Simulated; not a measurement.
# Barriers and T(E) in SiC/HfB2, part 2 of 5

Is SiC/HfB2 a contact for electrons or for holes? The semiconductor is SiC zinc blende(111), undoped, with its far face capped by hydrogen, and the metal is HfB2 AlB2(0001), in direct contact. After relaxation the nearest pair at the metal is Hf–Si at 2.88 Å, along the normal. The common net has a side of 3.097 Å, which strains the semiconductor by +0.0 % and the metal by -1.7 %, against typed lattice constants near PBE's. The first steps treat the bulk crystals alone.

PBE DFT, plane waves, PAW files (the session's first sound run).

So far. Step 2 (Layer spacing of the electrode, 6 atoms, electrode SiC …): Little changed from the start: no atom moved by 0.005 Å and no cell edge by 0.1 %.

### 4. Relaxing the interfaces

System of this step: SiC/HfB2. The cell holds 20 atoms: 6 C, 6 Si, 3 Hf, 4 B and 1 H. Cell: a = 3.097 Å, b = 3.097 Å, c = 39.272 Å, α = 90.0°, β = 90.0°, γ = 120.0°. Vacuum lies along c.

The bonds at the contact set its dipole, and with it the barrier heights, so the interface is relaxed first in a short slab. The dipole correction removes the field between the unlike outer faces.

The input, input.yaml:

```yaml
crystal:
  lattice:
    - [3.097, 0.0, 0.0]
    - [-1.5485, 2.6820806755, 0.0]
    - [0.0, 0.0, 39.2721111386]
  atoms:
    - { symbol: C, position: [0.0, 0.0, 0.2037068996] }
    - { symbol: Si, position: [0.33333333, 0.66666667, 0.2198052649] }
    - { symbol: C, position: [0.33333333, 0.66666667, 0.2681003608] }
    - { symbol: Si, position: [0.66666667, 0.33333333, 0.2841987261] }
    - { symbol: C, position: [0.66666667, 0.33333333, 0.3324938221] }
    - { symbol: Si, position: [0.0, 0.0, 0.3485921874] }
    - { symbol: C, position: [0.0, 0.0, 0.3974818433] }
    - { symbol: Si, position: [0.33333333, 0.66666667, 0.4135802086] }
    - { symbol: C, position: [0.33333333, 0.66666667, 0.4618753045] }
    - { symbol: Si, position: [0.66666667, 0.33333333, 0.4779736698] }
    - { symbol: C, position: [0.66666667, 0.33333333, 0.5262687658] }
    - { symbol: Si, position: [0.0, 0.0, 0.5423671311] }
    - { symbol: Hf, position: [0.0, 0.0, 0.6164655158] }
    - { symbol: B, position: [0.33333333, 0.66666667, 0.661422412] }
    - { symbol: B, position: [0.66666667, 0.33333333, 0.661422412] }
    - { symbol: Hf, position: [0.0, 0.0, 0.7063793081] }
    - { symbol: B, position: [0.33333333, 0.66666667, 0.7513362043] }
    - { symbol: B, position: [0.66666667, 0.33333333, 0.7513362043] }
    - { symbol: Hf, position: [0.0, 0.0, 0.7962931004] }
    - { symbol: H, position: [0.0, 0.0, 0.1756972009] }
kpoints:
  mp_grid: { grid: [8, 8, 1] }
scf:
  occupations: { method: fermi_dirac, width: 0.1 }
  max_iter: 150
hamiltonian:
  xc: pbe
efield:
  axis: 3
  dipole_correction: true
relax:
  f_tol: 0.04
  max_steps: 60
output:
  forces: true
```

Command:

```console
dft run input.yaml --threads 4 --pin off --max-ram 12288MiB --backend cpu --events-out ev --progress --plain --runs-dir out
```

Numbers of over 12 decimals in the logs are rounded to 6 here.

The log of the run:

```text
[...]
Crystal: 20 atoms, lattice volume = 326.210 Å³
Basis set: ecut = 420 eV, 6311 PW (Γ), exchange–correlation on 48×48×540 points (8 copies of the dense FFT grid, shifted against one another)
Bands: 90, of which v1, the nominal top of the filled ones, is band 70 counted from 1 (69 counted from 0)
Symmetry: 6 space group operations
[...]
k-points: 10 of 64 (time reversal used)
[...]
SCF iter   1: F=—  HF=-53130.716908 eV  |F-HF|=—  |Δ(HF+E_count)|=         —  Δρ=7.47e-3  dr2=6.30e0  ethr=1.77e-3  p=-0.117 e·Å  D=-6.49e-2 V/Å  ΔV_dip=2.55 eV  dr2_dipole=5.86e-1  V_vac-E_F(+/−)=5.25/2.69 eV  ⟨swp⟩=8.4  Hψ=4744  notcnv=0  defer=30
efield: sawtooth ramp at fractional position 0.9360 (placed from the atoms, in the widest stretch of the axis that holds none; the zero of the levels goes with the place), width 0.1000; the density the first Hamiltonian is built on has a dipole p = -0.117 e·Å; the dipole correction subtracts the counter field D = -6.49e-2 V/Å, which shifts the + side's vacuum level by +2.55 eV against the − side's; the planar-averaged density in the ramp window peaks in size at 1.5e-4 e/Å³
[...]
SCF iter   2: F=—  HF=-53135.792174 eV  |F-HF|=—  |Δ(HF+E_count)|=    5.08e0  Δρ=5.19e-2  dr2=6.13e2  ethr=1.77e-3  p=0.203 e·Å  D=1.13e-1 V/Å  ΔV_dip=-4.42 eV  dr2_dipole=7.43e2  V_vac-E_F(+/−)=4.11/8.54 eV  ⟨swp⟩=3.8  Hψ=1407  notcnv=0  defer=79  recentre
[...]
SCF iter  12: F=-53130.474496 eV  HF=-53130.474501 eV  |F-HF|=5.33e-6  |Δ(HF+E_count)|=   6.18e-6  Δρ=2.67e-5  dr2=8.75e-6  ethr=2.88e-8  p=-0.047 e·Å  D=-2.60e-2 V/Å  ΔV_dip=1.02 eV  dr2_dipole=1.12e-6  V_vac-E_F(+/−)=4.61/3.59 eV  ⟨swp⟩=5.0  Hψ=3104  notcnv=0
WARN: efield: at this solve's end the planar-averaged density reaches 8.07e-5 e/Å³ inside the ramp window [0.9105, 0.0615] (bound 1e-5 e/Å³); the window's nearer edge stands 4.49 Å from this solve's nearest atom along the axis. Its work functions, free energy, forces, stress, dipole, levels and responses can be off, and this figure does not tell by how much. A short vacuum, a low `basis.ecutwfc` or `basis.ecutrho_ratio` and negative occupations (`scf.occupations.method`) can put density there. See the manual's quickstart, § The vacuum guard
SCF 1 converged in 12 iterations: F = -53130.474496 eV  dr2 = 8.75e-6
[...]
relax step   1: F+E_penalty+E_count = -53130.47449587 eV  Δ(F+E_penalty+E_count) = +0.000e0 eV  max|allowed force component| = 7.612e-1 eV/Å  Δτ_max = 0.0000 Å  (12 SCF iters, dr2 threshold 4.00e-5 eV, accepted)
[...]
SCF iter   1: F=—  HF=-53130.598055 eV  |F-HF|=—  |Δ(HF+E_count)|=         —  Δρ=9.42e-3  dr2=3.56e0  ethr=2.56e-3  p=-0.047 e·Å  D=-2.60e-2 V/Å  ΔV_dip=1.02 eV  dr2_dipole=7.79e-1  V_vac-E_F(+/−)=4.67/3.65 eV  ⟨swp⟩=1.0  Hψ=3418  notcnv=0  defer=67
efield: sawtooth ramp at fractional position 0.9360 (handed on by an earlier solve), width 0.1000; the density the first Hamiltonian is built on has a dipole p = -0.047 e·Å; the dipole correction subtracts the counter field D = -2.60e-2 V/Å, which shifts the + side's vacuum level by +1.02 eV against the − side's; the planar-averaged density in the ramp window peaks in size at 4.7e-5 e/Å³
[...]
SCF iter   2: F=—  HF=-53130.669800 eV  |F-HF|=—  |Δ(HF+E_count)|=   7.17e-2  Δρ=6.06e-3  dr2=7.15e-1  ethr=2.56e-3  p=-0.154 e·Å  D=-8.57e-2 V/Å  ΔV_dip=3.37 eV  dr2_dipole=1.01e-1  V_vac-E_F(+/−)=4.49/1.12 eV  ⟨swp⟩=4.2  Hψ=2255  notcnv=0  defer=89
[...]
SCF iter   9: F=-53130.502745 eV  HF=-53130.502747 eV  |F-HF|=1.70e-6  |Δ(HF+E_count)|=   2.83e-6  Δρ=2.44e-5  dr2=5.79e-6  ethr=2.61e-8  p=-0.050 e·Å  D=-2.75e-2 V/Å  ΔV_dip=1.08 eV  dr2_dipole=1.86e-7  V_vac-E_F(+/−)=4.61/3.53 eV  ⟨swp⟩=5.0  Hψ=2674  notcnv=0
[...]
SCF 2 converged in 9 iterations: F = -53130.502745 eV  dr2 = 5.79e-6
relax step   2: F+E_penalty+E_count = -53130.50274510 eV  Δ(F+E_penalty+E_count) = -2.825e-2 eV  max|allowed force component| = 3.943e-1 eV/Å  Δτ_max = 0.1756 Å  (9 SCF iters, dr2 threshold 3.62e-5 eV, accepted)
[...]
SCF iter   8: F=-53130.517011 eV  HF=-53130.517014 eV  |F-HF|=2.82e-6  |Δ(HF+E_count)|=   2.17e-6  Δρ=2.54e-5  dr2=6.94e-6  ethr=6.99e-9  p=-0.051 e·Å  D=-2.81e-2 V/Å  ΔV_dip=1.10 eV  dr2_dipole=3.17e-7  V_vac-E_F(+/−)=4.61/3.51 eV  ⟨swp⟩=3.2  Hψ=3219  notcnv=0
[...]
SCF 3 converged in 8 iterations: F = -53130.517011 eV  dr2 = 6.94e-6
relax step   3: F+E_penalty+E_count = -53130.51701113 eV  Δ(F+E_penalty+E_count) = -1.427e-2 eV  max|allowed force component| = 1.212e-1 eV/Å  Δτ_max = 0.0768 Å  (8 SCF iters, dr2 threshold 9.72e-6 eV, accepted)
SCF iter   1: F=—  HF=-53130.518072 eV  |F-HF|=—  |Δ(HF+E_count)|=         —  Δρ=4.90e-4  dr2=1.07e-2  ethr=5.75e-5  p=-0.051 e·Å  D=-2.81e-2 V/Å  ΔV_dip=1.10 eV  dr2_dipole=4.37e-3  V_vac-E_F(+/−)=4.61/3.51 eV  ⟨swp⟩=1.9  Hψ=1208  notcnv=0  defer=84
[...]
SCF iter   8: F=-53130.517743 eV  HF=-53130.517743 eV  |F-HF|=4.56e-8  |Δ(HF+E_count)|=   1.07e-7  Δρ=2.85e-6  dr2=4.20e-8  ethr=7.19e-11  p=-0.048 e·Å  D=-2.65e-2 V/Å  ΔV_dip=1.04 eV  dr2_dipole=4.35e-11  V_vac-E_F(+/−)=4.61/3.57 eV  ⟨swp⟩=5.0  Hψ=3290  notcnv=0
[...]
SCF 4 converged in 8 iterations: F = -53130.517743 eV  dr2 = 4.20e-8
relax step   4: F+E_penalty+E_count = -53130.51774300 eV  Δ(F+E_penalty+E_count) = -7.319e-4 eV  max|allowed force component| = 7.794e-3 eV/Å  Δτ_max = 0.0069 Å  (8 SCF iters, accepted)
SCF converged after 8 iterations
Free energy (F): -53130.517743 eV
[...]
Internal energy: -53130.407760 eV  (E = F + TS)
E sigma→0 (E₀):  -53130.462751 eV
Entropy (-TS):   -0.109983 eV (-5.499 meV/atom)
Fermi energy:    7.426881 eV
Dipole field:    D = -0.026511 V/Å  (p = -0.047793 e·Å, saw-weighted, corrected)
Work function:   Φ+ = 4.6073 eV   Φ− = 3.5673 eV
Levels:          The Fermi level and band energies are counted from a zero that moves with the ramp; work functions are not
Vacuum region:   at the solve's end the planar-averaged density reaches 6.46e-5 e/Å³ inside the ramp window [0.9105, 0.0615] (bound 1e-5 e/Å³)
[...]
--- Forces (eV/Å), atoms counted from 1 ---
  atom   1  C      0.00000000     0.00000000     0.00252498
  atom   2  Si     0.00000000    -0.00000000    -0.00510233
  atom   3  C     -0.00000000     0.00000000     0.00779854
  atom   4  Si     0.00000000    -0.00000000    -0.00232756
  atom   5  C     -0.00000000     0.00000000     0.00512791
  atom   6  Si     0.00000000    -0.00000000    -0.00221213
  atom   7  C     -0.00000000     0.00000000     0.00290283
  atom   8  Si     0.00000000    -0.00000000    -0.00688982
  atom   9  C     -0.00000000     0.00000000     0.00180737
  atom  10  Si     0.00000000    -0.00000000     0.00173682
  atom  11  C     -0.00000000     0.00000000    -0.00132087
  atom  12  Si     0.00000000    -0.00000000     0.00130982
  atom  13  Hf     0.00000000    -0.00000000    -0.00113680
  atom  14  B     -0.00000000     0.00000000    -0.00119422
  atom  15  B      0.00000000    -0.00000000    -0.00172280
  atom  16  Hf     0.00000000    -0.00000000     0.00047806
  atom  17  B     -0.00000000     0.00000000    -0.00058570
  atom  18  B      0.00000000    -0.00000000    -0.00076074
  atom  19  Hf     0.00000000    -0.00000000     0.00075504
  atom  20  H      0.00000000    -0.00000000    -0.00110070
  max |Σ_I F_I| component: 8.77e-5 eV/Å
--- Relaxed structure (4 steps of the walk, 4 accepted, 0 SCFs on fresh bases) ---
  F+E_penalty+E_count = -53130.51774300 eV   max|allowed force component| = 7.794e-3 eV/Å
  atoms:
    - { symbol: C, position: [7.676097757763496e-19, 0, 0.205343] }
    - { symbol: Si, position: [0.333333, 0.666667, 0.220528] }
    - { symbol: C, position: [0.333333, 0.666667, 0.268782] }
    - { symbol: Si, position: [0.666667, 0.333333, 0.284920] }
    - { symbol: C, position: [0.666667, 0.333333, 0.333200] }
    - { symbol: Si, position: [3.3793478002503283e-19, 0, 0.349312] }
    - { symbol: C, position: [0, 0, 0.397602] }
    - { symbol: Si, position: [0.333333, 0.666667, 0.413721] }
    - { symbol: C, position: [0.333333, 0.666667, 0.462004] }
    - { symbol: Si, position: [0.666667, 0.333333, 0.478123] }
    - { symbol: C, position: [0.666667, 0.333333, 0.526417] }
    - { symbol: Si, position: [3.182905563390039e-19, 0, 0.543045] }
    - { symbol: Hf, position: [0, 0, 0.616323] }
    - { symbol: B, position: [0.333333, 0.666667, 0.660467] }
    - { symbol: B, position: [0.666667, 0.333333, 0.660429] }
    - { symbol: Hf, position: [-5.39051594137961e-19, 0, 0.705231] }
    - { symbol: B, position: [0.333333, 0.666667, 0.750177] }
    - { symbol: B, position: [0.666667, 0.333333, 0.750183] }
    - { symbol: Hf, position: [-1.1661404752514127e-18, 0, 0.793808] }
    - { symbol: H, position: [6.962562287295149e-19, 0, 0.177181] }
```

Wall time 34 s (4 threads of Arm Neoverse V1, shared host); peak memory 1 GiB; 2.2 min of CPU time.

Relaxation path:

```csv
step,energy less that of the first step (eV),largest force component (eV/Å)
1,0.0000,0.7612
2,-0.0282,0.3943
3,-0.0425,0.1212
4,-0.0432,0.0078
```

The run keeps the 6 symmetry operations that it works with, so distortions that break them were not tested.

The atoms that moved most (Å):

| atom | dx | dy | dz | length |
| --- | --- | --- | --- | --- |
| Hf19 | 0.000 | 0.000 | -0.098 | 0.098 |
| C1 | 0.000 | 0.000 | 0.064 | 0.064 |
| H20 | 0.000 | 0.000 | 0.058 | 0.058 |
| B17 | 0.000 | 0.000 | -0.046 | 0.046 |
| B18 | 0.000 | 0.000 | -0.045 | 0.045 |
| Hf16 | 0.000 | 0.000 | -0.045 | 0.045 |
| B15 | 0.000 | 0.000 | -0.039 | 0.039 |
| B14 | 0.000 | 0.000 | -0.038 | 0.038 |

Numbers from this step:

* free energy: -53130.5177 eV
* Fermi energy: 7.427 eV

The largest force component on a free atom ends at 0.0078 eV/Å. At one or more of this run's solves the program warned of density in the dipole ramp over its bound, where dipole, forces and levels can be off.

(Part 2 of 5 ends here.)

[Logs are printed without paths, hosts, clocks, repeated set-up lines and the standing remarks that a program may print on its own settings, such as how far it seeks lower states.]

[Hosts, paths, dates, database ids (printed as entryN), source tags and the programs' standing remarks are cut or masked in the printed files.]
